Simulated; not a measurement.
# Current across vacuum gaps: Re(0001) / 4.75 Å vacuum / Re(0001) and others, part 2 of 2

Aim: how fast does the conductance fall with the vacuum gap, starting from Re(0001) / 4.75 Å vacuum / Re(0001)?

unnamed code; plane-wave DFT, PBEsol, PAW files; density and current solved under bias between two reservoirs (Landauer), atoms on ideal sites; PAW set soft_1.

So far, I/V at the lowest positive bias, per cell (G₀): step 2 (the sweep at 4.75 Å) 0.0844; step 3 (another cell, gap 6.5 A, plane to plane) 0.00644.

## Step 4: The sweep at 3.25 Å, gap 3.25 A, plane to plane

The gap changes to 3.25 Å.

The cell differs from the one that the last finished run ended in (c 65.082 → 61.832 Å).

File input.yaml:

```yaml
crystal:
  lattice:
    - [2.7608, 0.0, 0.0]
    - [-1.3804, 2.3909229348, 0.0]
    - [0.0, 0.0, 61.832]
  atoms:
    - { symbol: Re, position: [0.3333333333, 0.6666666667, 0.1132099884] }
    - { symbol: Re, position: [0.6666666667, 0.3333333333, 0.1492609005] }
    - { symbol: Re, position: [0.3333333333, 0.6666666667, 0.1853118127] }
    - { symbol: Re, position: [0.6666666667, 0.3333333333, 0.2213627248] }
    - { symbol: Re, position: [0.3333333333, 0.6666666667, 0.257413637] }
    - { symbol: Re, position: [0.6666666667, 0.3333333333, 0.2934645491] }
    - { symbol: Re, position: [0.3333333333, 0.6666666667, 0.3295154612] }
    - { symbol: Re, position: [0.6666666667, 0.3333333333, 0.3655663734] }
    - { symbol: Re, position: [0.3333333333, 0.6666666667, 0.4016172855] }
    - { symbol: Re, position: [0.6666666667, 0.3333333333, 0.4376681977] }
    - { symbol: Re, position: [0.3333333333, 0.6666666667, 0.4737191098] }
    - { symbol: Re, position: [0.3333333333, 0.6666666667, 0.5262808902] }
    - { symbol: Re, position: [0.6666666667, 0.3333333333, 0.5623318023] }
    - { symbol: Re, position: [0.3333333333, 0.6666666667, 0.5983827145] }
    - { symbol: Re, position: [0.6666666667, 0.3333333333, 0.6344336266] }
    - { symbol: Re, position: [0.3333333333, 0.6666666667, 0.6704845388] }
    - { symbol: Re, position: [0.6666666667, 0.3333333333, 0.7065354509] }
    - { symbol: Re, position: [0.3333333333, 0.6666666667, 0.742586363] }
    - { symbol: Re, position: [0.6666666667, 0.3333333333, 0.7786372752] }
    - { symbol: Re, position: [0.3333333333, 0.6666666667, 0.8146881873] }
    - { symbol: Re, position: [0.6666666667, 0.3333333333, 0.8507390995] }
    - { symbol: Re, position: [0.3333333333, 0.6666666667, 0.8867900116] }
kpoints:
  mp_grid: { grid: [8, 8, 1] }
hamiltonian:
  xc: pbesol
  pseudopotentials: { kind: paw, paw: { folder: soft_1 }, xc_functional: pbe }
scf:
  occupations: { method: fermi_dirac, width: 0.1 }
  max_iter: 80
output:
  current_voltage:
    leads: [[4, 6], [15, 17]]
    bias: [0.6]
    kmesh: [24, 24]
    de: 0.036
    electrode_ends: [10, 11]
  write_potential: true
  write_density: true
  volumetric_format: npy
```

On the command line:

```
> dft run input.yaml --threads 4 --pin off --max-ram 15360MiB --backend cpu --events-out ev --progress --plain --runs-dir out
```

Numbers of over 12 decimals in the logs are rounded to 6 here.

Output:

```text
[...]
Crystal: 22 atoms, lattice volume = 408.144 Å³
Basis set: ecut = 420 eV, 7977 PW (Γ)
Bands: 198, of which v1, the nominal top of the filled ones, is band 165 counted from 1 (164 counted from 0)
Symmetry: 12 space group operations
[...]
k-points: 10 of 64 (time reversal used)
[...]
k-point 2: bands = [... 161 lower, 17.3122, 17.5499, 17.5678, 17.8273, 17.8409, 17.8492, 18.1253, 18.1471, ... 29 higher]
  k-point 9: bands = [... 161 lower, 17.8167, 17.8821, 17.9202, 18.0766, 18.1271, 18.4382, 18.5181, 18.9260, ... 29 higher]
--- Current–voltage curve ---
[...]
electrodes : end at 29.29 and 32.54 Å
  density    : 289 bands, filled at a thermal energy of 1.000e-1 eV; current at 300 K
[...]
At 0 V the conductance is 3.0515e-5 S, 4.6229e14 S/m².
[key lines of the parts left out:]
SCF converged after 11 iterations
Free energy (F): -236239.884520 eV
Fermi energy:    17.943010 eV
```

The job ended after 5.7 min (4 threads of Arm Neoverse V2, shared host; peak memory 2.9 GiB; 19 min of CPU time).

Numbers from this step:

| Item | Value |
| --- | --- |
| free energy | -236239.8845 eV |
| energy at zero smearing | -236239.5433 eV |
| Fermi energy | 17.94 eV |
| conductance at 0 V | 4.62e14 S/m² |
| conductance at 0 V per cell | 0.3938 G₀ |
| current at 0.6 V | 1.67e-5 A |
| voltage drop at 0.6 V | 0.4648 V |
| I/V at the lowest positive bias, per cell | 0.3595 G₀ |

Cell area 6.601 Å². The current through one cell, I by bias:

| bias (V) | current through one cell, I (μA) |
| --- | --- |
| 0.000 | 0 |
| 0.600 | 16.7 |

I/V at 0.6 V is 0.3595 G0 per cell, against 0.006443 at 6.5 Å.

By hand for the two widest gaps: β = ln(0.0844/0.00644) / (6.5 − 4.75) Å = 1.47 Å⁻¹, and ħ²β²/8m = 0.9525 eV Å² × β² = 2.06 eV.

## Step 5: Cost and result by level

Times are for 4 threads of Arm Neoverse V2, shared host. Results by setting:

| no. | gap (A, plane to plane) | I/V at the lowest positive bias, per cell (G₀) | current at 0.6 V (A) | time | memory (GiB) |
| --- | --- | --- | --- | --- | --- |
| 1 | 3.25 | 0.3595 | 1.67e-5 | 5.7 min | 2.9 |
| 2 | 4.75 | 0.08441 | 3.92e-6 | 6 min | 3.2 |
| 3 | 6.5 | 0.006443 | 3.00e-7 | 6.2 min | 3.1 |

The runs together. The transmission per spin at 0 V, zone mean by energy, zero at the Fermi level:

| energy (eV) | 3.25 | 4.75 | 6.5 |
| --- | --- | --- | --- |
| -0.288 | 0.436 | 0.142 | 0.0177 |
| -0.252 | 0.447 | 0.114 | 0.0149 |
| -0.216 | 0.429 | 0.101 | 0.0151 |
| -0.180 | 0.449 | 0.0976 | 0.0159 |
| -0.144 | 0.438 | 0.0853 | 0.0264 |
| -0.108 | 0.423 | 0.104 | 0.00849 |
| -0.072 | 0.427 | 0.120 | 0.00881 |
| -0.036 | 0.412 | 0.125 | 0.00728 |
| 0.000 | 0.378 | 0.117 | 0.0113 |
| 0.036 | 0.390 | 0.118 | 0.00859 |
| 0.072 | 0.374 | 0.160 | 0.0238 |
| 0.108 | 0.361 | 0.129 | 0.0261 |
| 0.144 | 0.359 | 0.135 | 0.0236 |
| 0.180 | 0.349 | 0.148 | 0.0264 |
| 0.216 | 0.361 | 0.155 | 0.00801 |
| 0.252 | 0.366 | 0.153 | 0.00880 |
| 0.288 | 0.376 | 0.203 | 0.0145 |

## Step 6: Results

```yaml
i_v_at_0p6_v_gap_3p25_a: 0.3595 G0 per cell
i_v_at_0p6_v_gap_4p75_a: 0.08441 G0 per cell
i_v_at_0p6_v_gap_6p5_a: 0.006443 G0 per cell
decay_constant_beta_over_all_gaps: 1.24 Å⁻¹
decay_constant_beta_between_the_two_widest_gaps: 1.47 Å⁻¹
apparent_barrier_2beta_2_8m_from_the_widest_gaps: 2.06 eV
```

In words: Between the two widest gaps the current (at 0.6 V) falls by a factor of 4.3 per ångström (β = 1.5 Å⁻¹), an apparent barrier of 2.1 eV. The gaps are counted from plane to plane of nuclei. Over all gaps β is 1.2 Å⁻¹, lower, since the current saturates towards contact (0.36 G0 per cell at 3.25 Å). That is far under a work function; overlap of the surface potentials can't be assumed to explain it, and resonant states of the two faces may carry the current. The conductance at 0 V is 1.5 times I/V at 4.75 Å and 1.5 times I/V at 6.5 Å. At 6.5 Å the 0 V transmission averaged over ±0.3 eV is 0.016; the step from there to 0.0064 is the change of the transmission under bias. The decay is taken from the current. At 0.6 V the share of the bias that falls between the cuts in the two leads rises from 77 % at 3.25 Å to 99.1 % at 6.5 Å. On every other k-point the current at 4.75 Å differs by up to 12 % (at 0.6 V), so the mesh isn't converged. Spin-orbit coupling is left out, which matters for Re.

[Logs are printed without paths, hosts, clocks, repeated set-up lines and the standing remarks that a program may print on its own settings, such as how far it seeks lower states.]

[Hosts, paths, dates, database ids (printed as entryN), source tags and the programs' standing remarks are cut or masked in the printed files.]
